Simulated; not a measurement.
# Simulated STM of Pd(110)-(1x2)-In surface alloy, part 3 of 3

What would an STM show on Pd(110)-(1x2)-In surface alloy at several biases?

Plane-wave DFT, PBE, built-in PAW (the session's first sound run).

So far, work function, upper face (eV): step 2 (relaxing the slab) 4.35; step 3 (band densities for the images) 4.35.

**4. Another functional: hamiltonian.xc = "lda"**

This step: plane-wave DFT, LDA, built-in PAW; Tersoff-Hamann images, but for the change named below.

The geometry is kept and the functional is LDA; other changes against the main runs: but for the change named below files.

The input, input.yaml:

```yaml
crystal:
  lattice:
    - [7.78, 0.0, 0.0]
    - [0.0, 2.7506453788, 0.0]
    - [0.0, 0.0, 22.8492907576]
  atoms:
    - { symbol: Pd, position: [0.0, 0.0, 0.3720027939] }
    - { symbol: Pd, position: [0.5, 0.0, 0.3720027939] }
    - { symbol: Pd, position: [0.25, 0.5, 0.4321938389] }
    - { symbol: Pd, position: [0.75, 0.5, 0.4321938389] }
    - { symbol: Pd, position: [0.0, 0.0, 0.4937555686] }
    - { symbol: Pd, position: [0.5, 0.0, 0.4946250459] }
    - { symbol: Pd, position: [0.2522474408, 0.5, 0.559512096] }
    - { symbol: Pd, position: [0.7477525592, 0.5, 0.559512096] }
    - { symbol: Pd, position: [0.0, 0.0, 0.615518407] }
    - { symbol: In, position: [0.5, 0.0, 0.6219694092] }
kpoints:
  mp_grid: { grid: [8, 22, 1] }
hamiltonian:
  xc: lda
scf:
  occupations: { method: fermi_dirac, width: 0.05 }
  convergence: { dr2_threshold: 1.0e-09 }
  n_extra_bands: 22
efield:
  axis: 3
  dipole_correction: true
  ramp_position: 0.97
  ramp_width: 0.06
output:
  band_densities: [{ e_range: [-0.7, 0] }, { e_range: [0, 0.7] }]
  write_potential: true
  write_density: true
  volumetric_format: npy
```

Launch:

```console
dft run input.yaml --threads 4 --pin off --max-ram 6144MiB --backend cpu --events-out ev --progress --plain --runs-dir out
```

Numbers of over 12 decimals in the logs are rounded to 6 here.

The log of the run:

```text
[...]
Crystal: 10 atoms, lattice volume = 488.975 Å³
Basis set: ecut = 420 eV, 9575 PW (Γ)
Bands: 110, of which v1, the nominal top of the filled ones, is band 88 counted from 1 (87 counted from 0)
Symmetry: 4 space group operations
[...]
k-points: 60 of 176
[...]
SCF iter   1: F=—  HF=-67054.202377 eV  |F-HF|=—  |Δ(HF+E_count)|=         —  Δρ=1.35e-2  dr2=4.37e0  ethr=1.77e-3  p=0.086 e·Å  D=3.20e-2 V/Å  ΔV_dip=-0.73 eV  dr2_dipole=1.12e0  V_vac-E_F(+/−)=4.24/4.97 eV  ⟨swp⟩=8.2  Hψ=30577  notcnv=0  defer=366
[...]
SCF iter  15: F=-67054.018326 eV  HF=-67054.018326 eV  |F-HF|=1.31e-10  |Δ(HF+E_count)|=   2.95e-9  Δρ=2.45e-7  dr2=5.93e-10  ethr=1.00e-12  p=0.069 e·Å  D=2.56e-2 V/Å  ΔV_dip=-0.59 eV  dr2_dipole=3.39e-11  V_vac-E_F(+/−)=4.70/5.29 eV  ⟨swp⟩=16.6  Hψ=26291  notcnv=0
SCF 1 converged in 15 iterations: F = -67054.018326 eV  dr2 = 5.93e-10
[...]
SCF converged after 15 iterations
Free energy (F): -67054.018326 eV
[...]
Internal energy: -67053.849622 eV  (E = F + TS)
E sigma→0 (E₀):  -67053.933974 eV
Entropy (-TS):   -0.168703 eV (-16.870 meV/atom)
Fermi energy:    2.390692 eV
Dipole field:    D = 0.025644 V/Å  (p = 0.069298 e·Å, saw-weighted, corrected)
Work function:   Φ+ = 4.6991 eV   Φ− = 5.2851 eV
[...]
--- Band table (eV; the first three rows and the last of 60) ---
  k-point 0: bands = [... 84 lower, 2.0375, 2.1015, 2.2776, 2.3136, 2.3389, 2.3694, 2.5020, 2.5132, ... 18 higher]
  k-point 1: bands = [... 84 lower, 2.0259, 2.0470, 2.1828, 2.2626, 2.2953, 2.3065, 2.5066, 2.6270, ... 18 higher]
  k-point 2: bands = [... 84 lower, 1.9445, 1.9951, 2.0051, 2.1152, 2.3282, 2.3413, 2.4519, 2.9293, ... 18 higher]
  k-point 59: bands = [... 84 lower, 2.5125, 2.5349, 2.9409, 3.1155, 4.7079, 4.8344, 5.2090, 5.3364, ... 18 higher]
--- Band densities, each state counted as filled ---
  window                                       electrons  max residual (eV)  cut levels
  e_range: [-0.7, 0]                           15.750000             5.3e-6           0
  e_range: [0, 0.7]                             5.056818             4.8e-4           0
```

Wall time 1.8 min (4 threads of AMD EPYC 7B13 (Zen 3), shared host); peak memory 3.6 GiB; 7 min of CPU time.

This step gave:

```
energy at zero smearing        : -67053.9340 eV
work function, upper face      : 4.699 eV
work function, lower face      : 5.285 eV
dipole along the normal        : 0.06930 e·Å
decay constant at -0.7 V       : 1.205 Å⁻¹
decay constant at +0.7 V       : 1.150 Å⁻¹
step between the vacuum levels : -0.5860 eV
```

Tip height over the top atom over a1 and a2. Constant current at the density 6.613e-04 e/Å^3, sample bias -0.7 V.

Ten even steps from '0' (1.97 Å) to '9' (2.88 Å):
```
554432224678999987642223445
554432224578999987542223445
544432223578999987532223444
444332123578999987532123344
444322113578999987531122344
443321113578999987531112334
433321013568999986531012333
333210002568899886520001233
333210002468899886420001233
333210002468899886420001233
333210002468899886420001233
333210002568899886520001233
433321013568999986531012333
443321113578999987531112334
444322113578999987531122344
444332123578999987532123344
544432223578999987532223444
554432224578999987542223445
554432224678999987642223445
554432224678999987642223445
```
Columns: a1 from 0 to 0.963; rows upwards: a2 from 0 to 0.95.

Tip height over the top atom over a1 and a2. Constant current at the density 6.881e-04 e/Å^3, sample bias +0.7 V.

Values in Å, 12 rows by 16 columns, each cell a mean:
```
2.57 2.52 2.43 2.32 2.34 2.47 2.64 2.73 2.75 2.70 2.57 2.41 2.31 2.36 2.47 2.55
2.56 2.51 2.41 2.31 2.32 2.46 2.62 2.71 2.74 2.68 2.55 2.40 2.30 2.35 2.46 2.54
2.54 2.49 2.40 2.29 2.30 2.43 2.59 2.69 2.71 2.66 2.52 2.37 2.27 2.33 2.44 2.52
2.52 2.47 2.37 2.26 2.27 2.39 2.55 2.65 2.67 2.62 2.49 2.34 2.25 2.30 2.41 2.49
2.50 2.45 2.35 2.24 2.25 2.37 2.52 2.62 2.64 2.59 2.46 2.31 2.22 2.28 2.39 2.48
2.49 2.44 2.34 2.23 2.23 2.35 2.51 2.60 2.63 2.57 2.44 2.30 2.21 2.27 2.38 2.47
2.49 2.44 2.35 2.24 2.24 2.36 2.51 2.61 2.63 2.58 2.45 2.30 2.22 2.28 2.39 2.47
2.51 2.46 2.36 2.25 2.26 2.38 2.54 2.64 2.66 2.61 2.47 2.33 2.24 2.30 2.40 2.49
2.53 2.48 2.38 2.28 2.29 2.41 2.57 2.67 2.69 2.64 2.51 2.36 2.26 2.32 2.43 2.51
2.55 2.51 2.41 2.30 2.32 2.45 2.61 2.71 2.73 2.67 2.54 2.39 2.29 2.34 2.45 2.53
2.57 2.52 2.42 2.32 2.33 2.47 2.63 2.73 2.75 2.70 2.57 2.41 2.31 2.36 2.47 2.55
2.58 2.53 2.43 2.33 2.34 2.48 2.64 2.74 2.76 2.71 2.58 2.42 2.31 2.36 2.47 2.55
```
Columns: a1 from 0 to 0.963; rows upwards: a2 from 0 to 0.95.

The work function comes to 4.70 eV, +0.35 eV from the first level.

**5. Another functional: hamiltonian.xc = "rpbe"**

This step: plane-wave DFT, RPBE, built-in PAW; Tersoff-Hamann images, but for the change named below.

The geometry is kept and the functional is RPBE; other changes against the main runs: but for the change named below files.

input.yaml: that of step 4 with these lines changed.

```diff
@@ -19,3 +19,3 @@
 hamiltonian:
-  xc: lda
+  xc: rpbe
 scf:
```

The log of the run:

```text
[...]
Crystal: 10 atoms, lattice volume = 488.975 Å³
Basis set: ecut = 420 eV, 9575 PW (Γ)
Bands: 110, of which v1, the nominal top of the filled ones, is band 88 counted from 1 (87 counted from 0)
Symmetry: 4 space group operations
[...]
k-points: 60 of 176
[...]
SCF iter   1: F=—  HF=-68429.205903 eV  |F-HF|=—  |Δ(HF+E_count)|=         —  Δρ=9.10e-3  dr2=2.42e0  ethr=1.77e-3  p=0.086 e·Å  D=3.20e-2 V/Å  ΔV_dip=-0.73 eV  dr2_dipole=6.58e-1  V_vac-E_F(+/−)=3.99/4.72 eV  ⟨swp⟩=8.3  Hψ=29792  notcnv=0  defer=292
[...]
SCF iter  14: F=-68429.148522 eV  HF=-68429.148522 eV  |F-HF|=4.95e-10  |Δ(HF+E_count)|=   1.11e-9  Δρ=2.27e-7  dr2=4.34e-10  ethr=1.00e-12  p=0.060 e·Å  D=2.23e-2 V/Å  ΔV_dip=-0.51 eV  dr2_dipole=1.44e-11  V_vac-E_F(+/−)=4.19/4.70 eV  ⟨swp⟩=15.9  Hψ=26375  notcnv=0
SCF 1 converged in 14 iterations: F = -68429.148522 eV  dr2 = 4.34e-10
[...]
SCF converged after 14 iterations
Free energy (F): -68429.148522 eV
[...]
Internal energy: -68428.983241 eV  (E = F + TS)
E sigma→0 (E₀):  -68429.065882 eV
Entropy (-TS):   -0.165280 eV (-16.528 meV/atom)
Fermi energy:    2.921523 eV
Dipole field:    D = 0.022290 V/Å  (p = 0.060233 e·Å, saw-weighted, corrected)
Work function:   Φ+ = 4.1863 eV   Φ− = 4.6957 eV
[...]
--- Band table (eV; the first three rows and the last of 60) ---
  k-point 0: bands = [... 84 lower, 2.5452, 2.6430, 2.7853, 2.8375, 2.8860, 2.8997, 3.0341, 3.0690, ... 18 higher]
  k-point 1: bands = [... 84 lower, 2.5414, 2.5810, 2.7000, 2.7992, 2.8143, 2.8440, 3.0353, 3.1839, ... 18 higher]
  k-point 2: bands = [... 84 lower, 2.4771, 2.5250, 2.5333, 2.6307, 2.8593, 2.8734, 2.9912, 3.4997, ... 18 higher]
  k-point 59: bands = [... 84 lower, 3.0410, 3.0661, 3.5279, 3.6347, 5.2998, 5.4442, 5.8159, 5.9468, ... 18 higher]
--- Band densities, each state counted as filled ---
  window                                       electrons  max residual (eV)  cut levels
  e_range: [-0.7, 0]                           15.840909             3.3e-6           0
  e_range: [0, 0.7]                             4.795455             4.5e-4           0
```

Wall time 1.8 min (4 threads); peak memory 3.6 GiB.

This step gave:

- energy at zero smearing: -68429.0659 eV
- work function, upper face: 4.186 eV
- work function, lower face: 4.696 eV
- dipole along the normal: 0.06023 e·Å
- decay constant at -0.7 V: 1.119 Å⁻¹
- decay constant at +0.7 V: 1.056 Å⁻¹
- step between the vacuum levels: -0.5093 eV

Tip height over the top atom over a1 and a2. Constant current at the density 7.185e-04 e/Å^3, sample bias -0.7 V.

Values in Å, 12 rows by 16 columns, each cell a mean:
```
2.43 2.39 2.30 2.17 2.21 2.48 2.74 2.87 2.90 2.83 2.64 2.37 2.15 2.22 2.34 2.41
2.41 2.37 2.28 2.14 2.19 2.46 2.72 2.86 2.89 2.82 2.63 2.35 2.13 2.20 2.32 2.39
2.38 2.33 2.24 2.09 2.15 2.43 2.71 2.85 2.88 2.81 2.61 2.32 2.08 2.15 2.28 2.36
2.33 2.28 2.18 2.03 2.09 2.40 2.69 2.83 2.86 2.79 2.58 2.27 2.02 2.09 2.23 2.31
2.29 2.24 2.13 1.97 2.05 2.38 2.67 2.82 2.85 2.77 2.56 2.24 1.96 2.04 2.18 2.27
2.26 2.22 2.10 1.94 2.02 2.36 2.66 2.81 2.84 2.76 2.55 2.22 1.93 2.01 2.15 2.24
2.27 2.23 2.12 1.95 2.03 2.37 2.66 2.81 2.84 2.77 2.56 2.23 1.95 2.02 2.17 2.25
2.31 2.27 2.16 2.00 2.07 2.39 2.68 2.82 2.85 2.78 2.57 2.26 1.99 2.07 2.21 2.29
2.35 2.31 2.21 2.06 2.12 2.42 2.70 2.84 2.87 2.80 2.59 2.30 2.05 2.13 2.26 2.34
2.40 2.36 2.26 2.12 2.18 2.45 2.72 2.86 2.89 2.82 2.62 2.34 2.11 2.18 2.31 2.38
2.42 2.38 2.29 2.16 2.21 2.47 2.73 2.87 2.90 2.83 2.63 2.36 2.15 2.21 2.33 2.41
2.44 2.40 2.31 2.17 2.22 2.48 2.74 2.87 2.90 2.83 2.64 2.37 2.16 2.23 2.35 2.42
```
Columns: a1 from 0 to 0.963; rows upwards: a2 from 0 to 0.95.

Tip height over the top atom over a1 and a2. Constant current at the density 7.541e-04 e/Å^3, sample bias +0.7 V.

Values in Å, 12 rows by 16 columns, each cell a mean:
```
2.59 2.54 2.43 2.30 2.32 2.47 2.64 2.74 2.76 2.71 2.57 2.40 2.29 2.35 2.48 2.57
2.58 2.52 2.41 2.28 2.30 2.45 2.62 2.72 2.74 2.69 2.55 2.38 2.27 2.33 2.46 2.55
2.56 2.50 2.39 2.26 2.27 2.42 2.59 2.69 2.71 2.66 2.52 2.36 2.24 2.31 2.44 2.53
2.53 2.47 2.36 2.23 2.24 2.38 2.55 2.65 2.68 2.62 2.48 2.32 2.21 2.28 2.41 2.50
2.51 2.45 2.34 2.21 2.21 2.35 2.52 2.62 2.65 2.59 2.46 2.29 2.19 2.26 2.39 2.48
2.49 2.44 2.33 2.19 2.20 2.34 2.51 2.61 2.63 2.58 2.44 2.28 2.17 2.25 2.38 2.47
2.50 2.44 2.33 2.20 2.21 2.35 2.51 2.62 2.64 2.58 2.45 2.28 2.18 2.25 2.38 2.48
2.52 2.46 2.35 2.22 2.23 2.37 2.54 2.64 2.66 2.61 2.47 2.31 2.20 2.27 2.40 2.49
2.54 2.49 2.38 2.25 2.26 2.40 2.57 2.67 2.70 2.64 2.51 2.34 2.23 2.30 2.43 2.52
2.57 2.52 2.41 2.28 2.29 2.44 2.61 2.71 2.73 2.68 2.54 2.37 2.26 2.33 2.45 2.55
2.59 2.53 2.42 2.30 2.31 2.46 2.63 2.73 2.75 2.70 2.56 2.40 2.28 2.34 2.47 2.56
2.60 2.54 2.43 2.30 2.32 2.47 2.64 2.74 2.77 2.71 2.58 2.41 2.29 2.35 2.48 2.57
```
Columns: a1 from 0 to 0.963; rows upwards: a2 from 0 to 0.95.

The work function comes to 4.19 eV, -0.16 eV from the first level.

**6. A changed input**

This step: plane-wave DFT, PBE, built-in PAW; Tersoff-Hamann images.

A run with a changed input: it repeats the earlier run that gave the images with kpoints.mp_grid.grid from [8, 22, 1] to [2, 6, 1]; its output block differs too.

input.yaml: that of step 5 with these lines changed.

```diff
@@ -17,5 +17,5 @@
 kpoints:
-  mp_grid: { grid: [8, 22, 1] }
+  mp_grid: { grid: [2, 6, 1] }
 hamiltonian:
-  xc: rpbe
+  xc: pbe
 scf:
```

The log of the run:

```text
[...]
Crystal: 10 atoms, lattice volume = 488.975 Å³
Basis set: ecut = 420 eV, 9575 PW (Γ)
Bands: 110, of which v1, the nominal top of the filled ones, is band 88 counted from 1 (87 counted from 0)
Symmetry: 4 space group operations
[...]
k-points: 8 of 12
[...]
SCF iter   1: F=—  HF=-68350.799032 eV  |F-HF|=—  |Δ(HF+E_count)|=         —  Δρ=8.31e-3  dr2=2.05e0  ethr=1.77e-3  p=0.086 e·Å  D=3.20e-2 V/Å  ΔV_dip=-0.73 eV  dr2_dipole=5.32e-1  V_vac-E_F(+/−)=4.01/4.74 eV  ⟨swp⟩=8.2  Hψ=4043  notcnv=0  defer=29
[...]
SCF iter  14: F=-68350.753339 eV  HF=-68350.753339 eV  |F-HF|=1.06e-9  |Δ(HF+E_count)|=   4.95e-9  Δρ=2.03e-7  dr2=4.40e-10  ethr=1.00e-12  p=0.067 e·Å  D=2.48e-2 V/Å  ΔV_dip=-0.57 eV  dr2_dipole=1.69e-11  V_vac-E_F(+/−)=4.24/4.80 eV  ⟨swp⟩=15.5  Hψ=3728  notcnv=0
SCF 1 converged in 14 iterations: F = -68350.753339 eV  dr2 = 4.40e-10
[...]
SCF converged after 14 iterations
Free energy (F): -68350.753339 eV
[...]
Internal energy: -68350.617633 eV  (E = F + TS)
E sigma→0 (E₀):  -68350.685486 eV
Entropy (-TS):   -0.135706 eV (-13.571 meV/atom)
Fermi energy:    2.841769 eV
Dipole field:    D = 0.024782 V/Å  (p = 0.066967 e·Å, saw-weighted, corrected)
Work function:   Φ+ = 4.2351 eV   Φ− = 4.8014 eV
[...]
--- Band table (eV; the first three rows and the last of 8) ---
  k-point 0: bands = [... 84 lower, 2.4577, 2.5308, 2.6878, 2.7431, 2.7832, 2.7918, 2.9286, 2.9362, ... 18 higher]
  k-point 1: bands = [... 84 lower, 2.2564, 2.4329, 2.5247, 2.5377, 2.7538, 2.9891, 3.1028, 3.8835, ... 18 higher]
  k-point 2: bands = [... 84 lower, 2.5558, 2.6860, 2.7644, 2.9227, 3.1124, 3.9159, 4.0158, 5.2242, ... 18 higher]
  k-point 7: bands = [... 84 lower, 2.9473, 2.9795, 3.3565, 3.4872, 5.1776, 5.3238, 5.6747, 5.7892, ... 18 higher]
--- Band densities, each state counted as filled ---
  window                                       electrons  max residual (eV)  cut levels
  e_range: [-0.7, 0]                           14.500000             3.5e-6           0
  e_range: [0, 0.7]                             5.166667             3.0e-4           0
```

Run time: 14 s. Hardware: 4 threads; peak memory 1.5 GiB.

| quantity | this run | earlier run | difference |
| --- | --- | --- | --- |
| work function, upper face (eV) | 4.235 | 4.346 | -0.11 |
| work function, lower face (eV) | 4.801 | 4.882 | -0.081 |
| dipole along the normal (e·Å) | 0.06697 | 0.06340 | 0.0036 |
| decay constant at -0.7 V (Å⁻¹) | 1.125 | 1.150 | -0.025 |
| corrugation at -0.7 V, setpoint from 2.5 Å (Å) | 0.8610 | 0.9643 | -0.10 |
| decay constant at +0.7 V (Å⁻¹) | 1.111 | 1.090 | 0.021 |
| corrugation at +0.7 V, setpoint from 2.5 Å (Å) | 1.034 | 0.5770 | 0.46 |

What moves beyond 0.01 in its unit (for the dipole 0.5 % and 5e-5 e·Å, for corrugations under 0.1 Å a tenth of their size): corrugation at +0.7 V, setpoint from 2.5 Å (+0.457 Å), dipole along the normal (+0.00357 e·Å), work function, upper face (-0.111 eV), corrugation at -0.7 V, setpoint from 2.5 Å (-0.103 Å) and work function, lower face (-0.0809 eV), among others.

The change shows in the results, which are not taken further.

**7. The same run with other settings**

Another changed input: it repeats the earlier run that gave the images with basis.ecutwfc to 40.4 Ry, scf.occupations.method from fermi_dirac to cold and scf.occupations.width from 0.05 to 0.3; its output block differs too.

input.yaml: that of step 6 with these lines changed.

```diff
@@ -17,3 +17,3 @@
 kpoints:
-  mp_grid: { grid: [2, 6, 1] }
+  mp_grid: { grid: [8, 22, 1] }
 hamiltonian:
@@ -21,3 +21,3 @@
 scf:
-  occupations: { method: fermi_dirac, width: 0.05 }
+  occupations: { method: cold, width: 0.3 }
   convergence: { dr2_threshold: 1.0e-09 }
@@ -34 +34,3 @@
   volumetric_format: npy
+basis:
+  ecutwfc: "40.4 Ry"
```

The log of the run:

```text
[...]
Crystal: 10 atoms, lattice volume = 488.975 Å³
Basis set: ecut = 549.670002 eV, 14321 PW (Γ)
Bands: 110, of which v1, the nominal top of the filled ones, is band 88 counted from 1 (87 counted from 0)
Symmetry: 4 space group operations
[...]
k-points: 60 of 176
[...]
SCF iter   1: F=—  HF=-68350.727765 eV  |F-HF|=—  |Δ(HF+E_count)|=         —  Δρ=9.91e-3  dr2=3.24e0  ethr=1.77e-3  p=0.086 e·Å  D=3.20e-2 V/Å  ΔV_dip=-0.73 eV  dr2_dipole=8.58e-1  V_vac-E_F(+/−)=4.03/4.76 eV  ⟨swp⟩=9.1  Hψ=32054  notcnv=0
[...]
SCF iter  15: F=-68350.647609 eV  HF=-68350.647609 eV  |F-HF|=3.35e-10  |Δ(HF+E_count)|=   3.20e-9  S|Δr|=    0.00e0  Δρ=1.30e-7  dr2=2.37e-10  ethr=1.00e-12  p=0.063 e·Å  D=2.33e-2 V/Å  ΔV_dip=-0.53 eV  dr2_dipole=3.80e-12  V_vac-E_F(+/−)=4.35/4.88 eV  ⟨swp⟩=15.6  Hψ=24346  notcnv=0
SCF 1 converged in 15 iterations: F = -68350.647609 eV  dr2 = 2.37e-10
[...]
SCF converged after 15 iterations
Stability not checked: this state was not tested for a lower state beside it, because cold or Methfessel-Paxton smearing, or corrected tetrahedra, fill the levels in a way that the test cannot read (fill_not_monotonic; see scf.lower_state_search)
Free energy (F): -68350.647609 eV
[...]
Internal energy: -68350.764496 eV  (E = F + TS)
E sigma→0 (E₀):  -68350.686571 eV
Entropy (-TS):   0.116886 eV (11.689 meV/atom)
Fermi energy:    2.765415 eV
Step filling:    the computed levels leave a gap of 0.0010 eV = 0.0 smearing widths at the electron count; against every level under it full and every level over it empty, smearing changes F+E_penalty+E_count by +35.358 meV and its σ→0 estimate by -3.604 meV
Dipole field:    D = 0.023345 V/Å  (p = 0.063084 e·Å, saw-weighted, corrected)
Work function:   Φ+ = 4.3504 eV   Φ− = 4.8838 eV
[...]
--- Band table (eV; the first three rows and the last of 60) ---
  k-point 0: bands = [... 84 lower, 2.3860, 2.4868, 2.6313, 2.6781, 2.7177, 2.7246, 2.8673, 2.8904, ... 18 higher]
  k-point 1: bands = [... 84 lower, 2.3835, 2.4243, 2.5394, 2.6293, 2.6523, 2.6816, 2.8639, 3.0075, ... 18 higher]
  k-point 2: bands = [... 84 lower, 2.3205, 2.3621, 2.3669, 2.4740, 2.6919, 2.7075, 2.8248, 3.3202, ... 18 higher]
  k-point 59: bands = [... 84 lower, 2.8804, 2.9011, 3.3477, 3.4815, 5.1196, 5.2544, 5.6233, 5.7575, ... 18 higher]
--- Band densities, each state counted as filled ---
  window                                       electrons  max residual (eV)  cut levels
  e_range: [-0.7, 0]                           16.011364             6.4e-6           1
  e_range: [0, 0.7]                             4.545455             3.6e-5           1
```

Wall time 2.8 min (4 threads); peak memory 5.2 GiB; 11 min of CPU time.

| quantity | this run | earlier run | difference |
| --- | --- | --- | --- |
| work function, upper face (eV) | 4.350 | 4.346 | 0.0042 |
| work function, lower face (eV) | 4.884 | 4.882 | 0.0016 |
| dipole along the normal (e·Å) | 0.06308 | 0.06340 | -3.1e-4 |
| decay constant at -0.7 V (Å⁻¹) | 1.150 | 1.150 | -9.2e-5 |
| corrugation at -0.7 V, setpoint from 2.5 Å (Å) | 0.9643 | 0.9643 | 6.5e-5 |
| decay constant at +0.7 V (Å⁻¹) | 1.091 | 1.090 | 8.3e-4 |
| corrugation at +0.7 V, setpoint from 2.5 Å (Å) | 0.5738 | 0.5770 | -0.0032 |

Nothing in the table moves by 0.01 in its unit (for the dipole 0.5 % and 5e-5 e·Å). The run took 15 SCF cycles against 14.

The change did no harm here.

**8. Results**

```json
{
 "work function": "4.35 eV",
 "filled states, sample bias -0.2 V, setpoint the mean density at 2.5 Å": "corrugation 1.1 Å, highest over In",
 "filled states, sample bias -0.2 V, setpoint the mean density at 4 Å": "corrugation 0.55 Å, highest over In",
 "filled states, sample bias -0.7 V, setpoint the mean density at 2.5 Å": "corrugation 0.96 Å, highest over In",
 "filled states, sample bias -0.7 V, setpoint the mean density at 4 Å": "corrugation 0.58 Å, highest over In",
 "filled states, sample bias -1.5 V, setpoint the mean density at 2.5 Å": "corrugation 0.79 Å, highest over In",
 "filled states, sample bias -1.5 V, setpoint the mean density at 4 Å": "corrugation 0.44 Å, highest over In",
 "empty states, sample bias +0.2 V, setpoint the mean density at 2.5 Å": "corrugation 0.90 Å, highest over In",
 "empty states, sample bias +0.2 V, setpoint the mean density at 4 Å": "corrugation 0.53 Å, highest over In",
 "empty states, sample bias +0.7 V, setpoint the mean density at 2.5 Å": "corrugation 0.58 Å, highest over In",
 "empty states, sample bias +0.7 V, setpoint the mean density at 4 Å": "corrugation 0.15 Å, highest over In",
 "empty states, sample bias +1.5 V, setpoint the mean density at 2.5 Å": "corrugation 0.88 Å, highest over In",
 "empty states, sample bias +1.5 V, setpoint the mean density at 4 Å": "corrugation 0.51 Å, highest over In"
}
```

In words: The bright spots lie over In in the filled states and over In in the empty states, with corrugations from 0.15 to 1.1 Å. Between 3 and 5 Å the density falls as exp(−2κz) with κ from 1.02 to 1.18 Å⁻¹, so the current drops by a factor of 7.6 to 11 per ångström. The Tersoff-Hamann model takes an s-wave tip and leaves out forces between tip and sample. Images nearer than 3 Å are at the edge of what it can describe. The in-plane cell was held at the value typed in, not relaxed. Spin-orbit coupling is left out, which matters for the bands of elements this heavy.

[Logs are printed without paths, hosts, clocks, repeated set-up lines and the standing remarks that a program may print on its own settings, such as how far it seeks lower states.]

[Hosts, paths, dates, database ids (printed as entryN), source tags and the programs' standing remarks are cut or masked in the printed files.]
